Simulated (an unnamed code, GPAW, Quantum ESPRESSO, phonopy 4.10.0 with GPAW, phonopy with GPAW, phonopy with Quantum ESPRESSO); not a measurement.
# SrLiBr3 (Pm-3m): modes at Γ in several programs, part 2 of 2

Is this structure of SrLiBr3 (Pm-3m) stable at the zone centre, and do the programs agree?

Quantum ESPRESSO 7.5; DFT LDA, scalar-relativistic, plane waves, JTH PAW pseudopotentials (first level; the others are named where they enter).

So far, highest optical zone-centre mode (no LO-TO term) (cm⁻¹): step 5 (from forces to phonons, Quantum ESPRESSO LDA (own cell)) 201.

The structure was built from a prototype and need not be the compound's stable phase.

## (7) From forces to phonons, GPAW LDA

Level of this step: DFT LDA, scalar-relativistic, plane waves, GPAW PAW setups (phonopy 4.10.0 with GPAW).

phonons.py

```python
import numpy as np
import phonopy

ph = phonopy.load('phonopy_disp.yaml', produce_fc=False, is_nac=False)
f = np.load('forces.npy')
ph.forces = f - f.mean(axis=1, keepdims=True)
ph.produce_force_constants()
ph.symmetrize_force_constants()
ph.run_qpoints([[0, 0, 0]])
print('THz', np.round(ph.qpoints.frequencies[0], 3))
ph.set_irreps([0, 0, 0], degeneracy_tolerance=0.05)
ph.show_irreps()
```

On the command line:

```
$ python phonons.py
```

Log:

```text
THz [-4.863 -4.863 -4.863 -1.124 -1.124 -1.124 -0.    -0.     0.     1.437
  1.437  1.437  6.143  6.143  6.143]

-------------------------------
  Irreducible representations
-------------------------------
q-point: [0. 0. 0.]
Point group: m-3m
Point group at q-point: m-3m

Original rotation matrices:

     1         2         3         4         5         6
 --------  --------  --------  --------  --------  --------
  1  0  0  -1  0  0   0 -1  0   0  1  0  -1  0  0   1  0  0
  0  1  0   0 -1  0   1  0  0  -1  0  0   0 -1  0   0  1  0
  0  0  1   0  0 -1   0  0  1   0  0 -1   0  0  1   0  0 -1

     7         8         9        10        11        12
 --------  --------  --------  --------  --------  --------
  0  1  0   0 -1  0   1  0  0  -1  0  0   0 -1  0   0  1  0
 -1  0  0   1  0  0   0 -1  0   0  1  0  -1  0  0   1  0  0
  0  0  1   0  0 -1   0  0 -1   0  0  1   0  0 -1   0  0  1

    13        14        15        16        17        18
 --------  --------  --------  --------  --------  --------
 -1  0  0   1  0  0   0  1  0   0 -1  0   0  0  1   0  0 -1
  0  1  0   0 -1  0   1  0  0  -1  0  0   1  0  0  -1  0  0
  0  0 -1   0  0  1   0  0 -1   0  0  1   0  1  0   0 -1  0

    19        20        21        22        23        24
 --------  --------  --------  --------  --------  --------
  0  0  1   0  0 -1   0  0  1   0  0 -1   0  0  1   0  0 -1
  0 -1  0   0  1  0  -1  0  0   1  0  0   0  1  0   0 -1  0
  1  0  0  -1  0  0   0 -1  0   0  1  0  -1  0  0   1  0  0

    25        26        27        28        29        30
 --------  --------  --------  --------  --------  --------
  0  0 -1   0  0  1   0  0 -1   0  0  1   0  0 -1   0  0  1
  1  0  0  -1  0  0   0 -1  0   0  1  0  -1  0  0   1  0  0
  0 -1  0   0  1  0  -1  0  0   1  0  0   0  1  0   0 -1  0

    31        32        33        34        35        36
 --------  --------  --------  --------  --------  --------
  0  0 -1   0  0  1   0  1  0   0 -1  0   1  0  0  -1  0  0
[...]
37        38        39        40        41        42
 --------  --------  --------  --------  --------  --------
[...]
43        44        45        46        47        48
 --------  --------  --------  --------  --------  --------
[...]
Transformation matrix:

 1.000  0.000  0.000
 0.000  1.000  0.000
 0.000  0.000  1.000

Rotation matrices after transformation matrix:

     E         i        C4        S4       C4^2       sgh
 --------  --------  --------  --------  --------  --------
[...]
C4        S4       C4^2       sgh       C2        sgd
 --------  --------  --------  --------  --------  --------
[...]
C4^2       sgh       C2        sgd       C3        S6
 --------  --------  --------  --------  --------  --------
[...]
C2        sgd       C3        S6        C4        S4
 --------  --------  --------  --------  --------  --------
[...]
C3        S6        C2        sgd       C3        S6
 --------  --------  --------  --------  --------  --------
[...]
C4        S4        C3        S6        C4        S4
 --------  --------  --------  --------  --------  --------
[...]
0  1  0   0 -1  0   0  0  1   0  0 -1   0  0  1   0  0 -1
  1  0  0  -1  0  0   1  0  0  -1  0  0   0 -1  0   0  1  0

    C3        S6        C2        sgd       C3        S6
 --------  --------  --------  --------  --------  --------
  0 -1  0   0  1  0  -1  0  0   1  0  0   0 -1  0   0  1  0
  0  0  1   0  0 -1   0  0  1   0  0 -1   0  0 -1   0  0  1
 -1  0  0   1  0  0   0  1  0   0 -1  0   1  0  0  -1  0  0

    C2        sgd       C3        S6        C4        S4
 --------  --------  --------  --------  --------  --------
 -1  0  0   1  0  0   0  1  0   0 -1  0   1  0  0  -1  0  0
  0  0 -1   0  0  1   0  0 -1   0  0  1   0  0 -1   0  0  1
  0 -1  0   0  1  0  -1  0  0   1  0  0   0  1  0   0 -1  0

Character table:

  1 (  -4.863): T1u
    ( 3,   0.0) ( 3, 180.0) ( 1,   0.0) ( 1, 180.0) ( 1, 180.0) ( 1,   0.0)
    ( 1,   0.0) ( 1, 180.0) ( 1, 180.0) ( 1,   0.0) ( 1, 180.0) ( 1,   0.0)
    ( 1, 180.0) ( 1,   0.0) ( 1, 180.0) ( 1,   0.0) ( 0,   0.0) ( 0,   0.0)
    ( 1, 180.0) ( 1,   0.0) ( 0,   0.0) ( 0,   0.0) ( 1,   0.0) ( 1, 180.0)
    ( 0,   0.0) ( 0,   0.0) ( 1, 180.0) ( 1,   0.0) ( 0,   0.0) ( 0,   0.0)
    ( 1,   0.0) ( 1, 180.0) ( 0,   0.0) ( 0,   0.0) ( 1,   0.0) ( 1, 180.0)
    ( 0,   0.0) ( 0,   0.0) ( 1, 180.0) ( 1,   0.0) ( 0,   0.0) ( 0,   0.0)
    ( 1, 180.0) ( 1,   0.0) ( 0,   0.0) ( 0,   0.0) ( 1,   0.0) ( 1, 180.0)

  4 (  -1.124): T2u
    ( 3,   0.0) ( 3, 180.0) ( 1, 180.0) ( 1,   0.0) ( 1, 180.0) ( 1,   0.0)
    ( 1, 180.0) ( 1,   0.0) ( 1, 180.0) ( 1,   0.0) ( 1,   0.0) ( 1, 180.0)
    ( 1, 180.0) ( 1,   0.0) ( 1,   0.0) ( 1, 180.0) ( 0,   0.0) ( 0,   0.0)
    ( 1,   0.0) ( 1, 180.0) ( 0,   0.0) ( 0,   0.0) ( 1, 180.0) ( 1,   0.0)
    ( 0,   0.0) ( 0,   0.0) ( 1,   0.0) ( 1, 180.0) ( 0,   0.0) ( 0,   0.0)
    ( 1, 180.0) ( 1,   0.0) ( 0,   0.0) ( 0,   0.0) ( 1, 180.0) ( 1,   0.0)
    ( 0,   0.0) ( 0,   0.0) ( 1,   0.0) ( 1, 180.0) ( 0,   0.0) ( 0,   0.0)
    ( 1,   0.0) ( 1, 180.0) ( 0,   0.0) ( 0,   0.0) ( 1, 180.0) ( 1,   0.0)

  7 (  -0.000): T1u
[...]
10 (   1.437): T1u
[...]
13 (   6.143): T1u
    ( 3,   0.0) ( 3, 180.0) ( 1,   0.0) ( 1, 180.0) ( 1, 180.0) ( 1,   0.0)
    ( 1,   0.0) ( 1, 180.0) ( 1, 180.0) ( 1,   0.0) ( 1, 180.0) ( 1,   0.0)
    ( 1, 180.0) ( 1,   0.0) ( 1, 180.0) ( 1,   0.0) ( 0,   0.0) ( 0,   0.0)
    ( 1, 180.0) ( 1,   0.0) ( 0,   0.0) ( 0,   0.0) ( 1,   0.0) ( 1, 180.0)
    ( 0,   0.0) ( 0,   0.0) ( 1, 180.0) ( 1,   0.0) ( 0,   0.0) ( 0,   0.0)
    ( 1,   0.0) ( 1, 180.0) ( 0,   0.0) ( 0,   0.0) ( 1,   0.0) ( 1, 180.0)
    ( 0,   0.0) ( 0,   0.0) ( 1, 180.0) ( 1,   0.0) ( 0,   0.0) ( 0,   0.0)
    ( 1, 180.0) ( 1,   0.0) ( 0,   0.0) ( 0,   0.0) ( 1,   0.0) ( 1, 180.0)
```

Worked out from the results:

```yaml
highest_optical_zone_centre_mode_no_lo_to_term: 204.9 cm⁻¹
lowest_optical_zone_centre_mode: -162.2 cm⁻¹
```

No LO-TO term; unit eigenvectors of the mass-weighted matrix. Modes at Γ, with each element's share of the kinetic energy (negative means imaginary):

| mode | frequency (cm⁻¹) | symmetry | Li % | Sr % | Br % |
| --- | --- | --- | --- | --- | --- |
| 1 | -162.2 | T1u | 94 | 0 | 6 |
| 2 | -162.2 | T1u | 94 | 0 | 6 |
| 3 | -162.2 | T1u | 94 | 0 | 6 |
| 4 | -37.5 | T2u | 0 | 0 | 100 |
| 5 | -37.5 | T2u | 0 | 0 | 100 |
| 6 | -37.5 | T2u | 0 | 0 | 100 |
| 7 | 0.0 | T1u | 2 | 26 | 72 |
| 8 | 0.0 | T1u | 2 | 26 | 72 |
| 9 | 0.0 | T1u | 2 | 26 | 72 |
| 10 | 47.9 | T1u | 4 | 32 | 64 |
| 11 | 47.9 | T1u | 4 | 32 | 64 |
| 12 | 47.9 | T1u | 4 | 32 | 64 |
| 13 | 204.9 | T1u | 0 | 42 | 58 |
| 14 | 204.9 | T1u | 0 | 42 | 58 |
| 15 | 204.9 | T1u | 0 | 42 | 58 |

The highest optical mode goes from 201 cm⁻¹ in the first level to 205 cm⁻¹ in the same cell.

## (8) The two compared: Quantum ESPRESSO LDA JTH PAW 50 (own cell) and GPAW LDA 650

Both runs label their modes, so like is set beside like.

Worked out from the results:

```
root-mean-square difference : 1.88 cm⁻¹
largest difference          : 3.51 cm⁻¹
```

Optical modes, paired by symmetry label. Frequencies side by side, by row:

| q (reciprocal lattice) | mode | Quantum ESPRESSO LDA JTH PAW 50 (own cell) (cm⁻¹) | GPAW LDA 650 (cm⁻¹) |
| --- | --- | --- | --- |
| 0 0 0 | 1 | -162.1 | -162.2 |
| 0 0 0 | 2 | -162.1 | -162.2 |
| 0 0 0 | 3 | -162.1 | -162.2 |
| 0 0 0 | 4 | -36.53 | -37.5 |
| 0 0 0 | 5 | -36.53 | -37.5 |
| 0 0 0 | 6 | -36.53 | -37.5 |
| 0 0 0 | 10 | 48.89 | 47.93 |
| 0 0 0 | 11 | 48.89 | 47.93 |
| 0 0 0 | 12 | 48.89 | 47.93 |
| 0 0 0 | 13 | 201.4 | 204.9 |
| 0 0 0 | 14 | 201.4 | 204.9 |
| 0 0 0 | 15 | 201.4 | 204.9 |

The largest difference on the solved modes is 3.5 cm⁻¹, 1.7 % of the first level's highest frequency, on a mode that goes from 201 to 205 cm⁻¹.

## (9) Forces on displaced atoms, GPAW LDA dzp

Atomic orbitals (dzp) on a grid make a smaller and less complete basis than plane waves.

This step: DFT LDA, scalar-relativistic, numerical atomic orbitals (dzp), GPAW PAW setups (GPAW 26.7.0).

forces.py

```python
import os
import numpy as np
from ase.io import read, write
from gpaw import GPAW, FermiDirac
from glob import glob
from ase.parallel import parprint, world

def calculator(label):
    return GPAW(mode='lcao', basis='dzp', h=0.14, xc='LDA', kpts={'size': (4, 4, 4), 'gamma': True},
                occupations=FermiDirac(0.01), convergence={'density': 1e-7}, maxiter=200, txt=label + '.txt')

forces = []
for name in sorted(glob('POSCAR-*')):
    atoms = read(name, format='vasp')
    atoms.calc = calculator(name.replace('POSCAR', 'disp'))
    forces.append(atoms.get_forces())
    parprint(name, 'energy', round(atoms.get_potential_energy(), 6), 'eV  largest force', round(float(abs(forces[-1]).max()), 5), 'eV/A', flush=True)
if world.rank == 0:
    np.save('forces.npy', np.array(forces))
```

POSCAR

```
Li Sr Br
 1.0000000000000000
     5.7585669999999967    0.0000000000000000    0.0000000000000000
     0.0000000000000000    5.7585669999999967    0.0000000000000000
     0.0000000000000000    0.0000000000000000    5.7585669999999967
 Li  Sr  Br 
   1   1   3
Direct
  0.0000000000000000  0.0000000000000000  0.0000000000000000
  0.5000000000000000  0.5000000000000000  0.5000000000000000
  0.5000000000000000  0.5000000000000000  0.0000000000000000
  0.5000000000000000  0.0000000000000000  0.5000000000000000
  0.0000000000000000  0.5000000000000000  0.5000000000000000
```

displace.py

```python
import phonopy
from phonopy.interface.calculator import read_crystal_structure, write_supercells_with_displacements

cell, info = read_crystal_structure('POSCAR', interface_mode='vasp')
ph = phonopy.Phonopy(cell, supercell_matrix=[1, 1, 1], primitive_matrix='P')
ph.generate_displacements(distance=0.02)
write_supercells_with_displacements('vasp', ph.supercell, ph.supercells_with_displacements)
ph.save('phonopy_disp.yaml')
print(len(ph.supercells_with_displacements), 'displaced supercells of', len(ph.supercell), 'atoms')
```

On the command line:

```
$ python displace.py
$ mpirun -n 4 gpaw python forces.py
```

Log:

```text
POSCAR-001 energy -17.241273 eV  largest force 0.01322 eV/A
POSCAR-002 energy -17.239829 eV  largest force 0.13194 eV/A
POSCAR-003 energy -17.2403 eV  largest force 0.11241 eV/A
```

Numbers from this step:

```
net force left over, by displaced cell : 6.80e-4, 0.00666, 0.00432 eV/Å
```

The largest force components lie between 0.013 and 0.13 eV/Å.

## (10) Force constants by phonopy, GPAW LDA dzp

phonons.py is that of step 7.

On the command line:

```
$ python phonons.py
```

Log:

```text
THz [-4.765 -4.765 -4.765 -0.768 -0.768 -0.768 -0.    -0.     0.     1.607
  1.607  1.607  6.39   6.39   6.39 ]

-------------------------------
  Irreducible representations
-------------------------------
q-point: [0. 0. 0.]
Point group: m-3m
Point group at q-point: m-3m

Original rotation matrices:

     1         2         3         4         5         6
 --------  --------  --------  --------  --------  --------
  1  0  0  -1  0  0   0 -1  0   0  1  0  -1  0  0   1  0  0
  0  1  0   0 -1  0   1  0  0  -1  0  0   0 -1  0   0  1  0
  0  0  1   0  0 -1   0  0  1   0  0 -1   0  0  1   0  0 -1

     7         8         9        10        11        12
 --------  --------  --------  --------  --------  --------
[...]
13        14        15        16        17        18
 --------  --------  --------  --------  --------  --------
[...]
37        38        39        40        41        42
[...]
43        44        45        46        47        48
[...]
Transformation matrix:

 1.000  0.000  0.000
 0.000  1.000  0.000
[...]
C2        sgd       C3        S6        C4        S4
[...]
C3        S6        C2        sgd       C3        S6
[...]
C4        S4        C3        S6        C4        S4
[...]
C3        S6        C2        sgd       C3        S6
 --------  --------  --------  --------  --------  --------
[...]
C2        sgd       C3        S6        C4        S4
 --------  --------  --------  --------  --------  --------
[...]
0  0 -1   0  0  1   0  0 -1   0  0  1   0  0 -1   0  0  1
  0 -1  0   0  1  0  -1  0  0   1  0  0   0  1  0   0 -1  0

Character table:

  1 (  -4.765): T1u
    ( 3,   0.0) ( 3, 180.0) ( 1,   0.0) ( 1, 180.0) ( 1, 180.0) ( 1,   0.0)
    ( 1,   0.0) ( 1, 180.0) ( 1, 180.0) ( 1,   0.0) ( 1, 180.0) ( 1,   0.0)
    ( 1, 180.0) ( 1,   0.0) ( 1, 180.0) ( 1,   0.0) ( 0,   0.0) ( 0,   0.0)
[...]
4 (  -0.768): T2u
[...]
7 (  -0.000): T1u
[...]
10 (   1.607): T1u
[...]
13 (   6.390): T1u
[...]
( 0,   0.0) ( 0,   0.0) ( 1, 180.0) ( 1,   0.0) ( 0,   0.0) ( 0,   0.0)
    ( 1, 180.0) ( 1,   0.0) ( 0,   0.0) ( 0,   0.0) ( 1,   0.0) ( 1, 180.0)
```

Numbers from this step:

```yaml
highest_optical_zone_centre_mode_no_lo_to_term: 213.2 cm⁻¹
lowest_optical_zone_centre_mode: -158.9 cm⁻¹
```

No LO-TO term; unit eigenvectors of the mass-weighted matrix. Modes at Γ, with each element's share of the kinetic energy (negative means imaginary):

| mode | frequency (cm⁻¹) | symmetry | Li % | Sr % | Br % |
| --- | --- | --- | --- | --- | --- |
| 1 | -158.9 | T1u | 93 | 0 | 6 |
| 2 | -158.9 | T1u | 93 | 0 | 6 |
| 3 | -158.9 | T1u | 93 | 0 | 6 |
| 4 | -25.6 | T2u | 0 | 0 | 100 |
| 5 | -25.6 | T2u | 0 | 0 | 100 |
| 6 | -25.6 | T2u | 0 | 0 | 100 |
| 7 | 0.0 | T1u | 2 | 26 | 72 |
| 8 | 0.0 | T1u | 2 | 26 | 72 |
| 9 | 0.0 | T1u | 2 | 26 | 72 |
| 10 | 53.6 | T1u | 4 | 32 | 64 |
| 11 | 53.6 | T1u | 4 | 32 | 64 |
| 12 | 53.6 | T1u | 4 | 32 | 64 |
| 13 | 213.2 | T1u | 0 | 42 | 58 |
| 14 | 213.2 | T1u | 0 | 42 | 58 |
| 15 | 213.2 | T1u | 0 | 42 | 58 |

Displacements in mode 3 (-158.9 cm⁻¹), the largest set to 1:
```
Li1  1.00  0.00  0.00
Sr2  0.01  0.00  0.00
Br3 -0.05  0.00  0.00
Br4 -0.05  0.00  0.00
Br5  0.01  0.00  0.00
```

Displacements in mode 12 (53.6 cm⁻¹), the largest set to 1:
```
Li1 -1.00 -0.05  0.05
Sr2  0.76  0.04 -0.04
Br3 -0.67 -0.04 -0.03
Br4 -0.67  0.03  0.04
Br5  0.59 -0.04  0.04
```

The highest optical mode goes from 201 cm⁻¹ in the first level to 213 cm⁻¹ in the same cell.

## (11) Side by side: Quantum ESPRESSO LDA JTH PAW 50 (own cell) and GPAW LDA dzp

Worked out from the results:

```
root-mean-square difference : 8.5 cm⁻¹
largest difference          : 11.74 cm⁻¹
```

Optical modes, paired by symmetry label. Frequencies side by side, by row:

| q (reciprocal lattice) | mode | Quantum ESPRESSO LDA JTH PAW 50 (own cell) (cm⁻¹) | GPAW LDA dzp (cm⁻¹) |
| --- | --- | --- | --- |
| 0 0 0 | 1 | -162.1 | -158.9 |
| 0 0 0 | 2 | -162.1 | -158.9 |
| 0 0 0 | 3 | -162.1 | -158.9 |
| 0 0 0 | 4 | -36.53 | -25.63 |
| 0 0 0 | 5 | -36.53 | -25.63 |
| 0 0 0 | 6 | -36.53 | -25.63 |
| 0 0 0 | 10 | 48.89 | 53.62 |
| 0 0 0 | 11 | 48.89 | 53.62 |
| 0 0 0 | 12 | 48.89 | 53.62 |
| 0 0 0 | 13 | 201.4 | 213.2 |
| 0 0 0 | 14 | 201.4 | 213.2 |
| 0 0 0 | 15 | 201.4 | 213.2 |

The largest difference on the solved modes is 11.7 cm⁻¹, 5.8 % of the first level's highest frequency, on a mode that goes from 201 to 213 cm⁻¹.

## (12) All levels side by side

Results are set side by side.

Optical modes at the zone centre, no LO-TO term. Levels:

| level | volume (Å³/atom) | highest (cm⁻¹) | median (cm⁻¹) | lowest optical (cm⁻¹) | imaginary modes |
| --- | --- | --- | --- | --- | --- |
| Quantum ESPRESSO LDA JTH PAW 50 (own cell) | 38.19 | 201.4 | 6.2 | -162.1 | 6 |
| GPAW LDA 650 | 38.19 | 204.9 | 5.2 | -162.2 | 6 |
| GPAW LDA dzp | 38.19 | 213.2 | 14 | -158.9 | 6 |

The highest mode spans 201.4 to 213.2 cm⁻¹ over the rows.

## (13) What came out

- space group after relaxation: Pm-3m
- highest and lowest optical mode, Quantum ESPRESSO LDA JTH PAW 50 (own cell): 201 and -162 cm⁻¹
- highest and lowest optical mode, GPAW LDA 650: 205 and -162 cm⁻¹
- highest and lowest optical mode, GPAW LDA dzp: 213 and -159 cm⁻¹
- highest optical zone-centre mode (no LO-TO term) (first level): 201.4 cm⁻¹

With Quantum ESPRESSO LDA the optical modes of SrLiBr3 at the zone centre run from 162i to 201 cm⁻¹, so the structure is a saddle point at this level. Without the LO-TO term the highest polar mode is the transverse one. In the first level's cell, GPAW LDA 650 misses Quantum ESPRESSO LDA JTH PAW 50 by 0.93 %, and GPAW LDA dzp, the farthest, misses it by 4.2 % of its highest frequency (root mean square). GPAW LDA 650 and GPAW LDA dzp stand 3.9 % apart by the same measure. Imaginary modes count as negative numbers here; near zero a small change of the force constants moves a frequency far, so these shares overstate differences in soft modes and another measure could rank the levels otherwise. Every level has imaginary modes at the zone centre, so this structure is a saddle point. No LO-TO term was added to the displaced-cell results, so polar modes near Γ lack their splitting. These are harmonic frequencies at zero temperature: anharmonic shifts and linewidths and thermal expansion are left out. The unnamed code's run uses PAW files made for PBE under another functional. The structure is a hypothetical one, built on a prototype.

[Host names and launcher messages were left out of these logs when they were recorded.]

[Logs are printed without paths, hosts, clocks, repeated set-up lines and the standing remarks that a program may print on its own settings, such as how far it seeks lower states.]

[Hosts, paths, dates, database ids (printed as entryN), source tags and the programs' standing remarks are cut or masked in the printed files.]
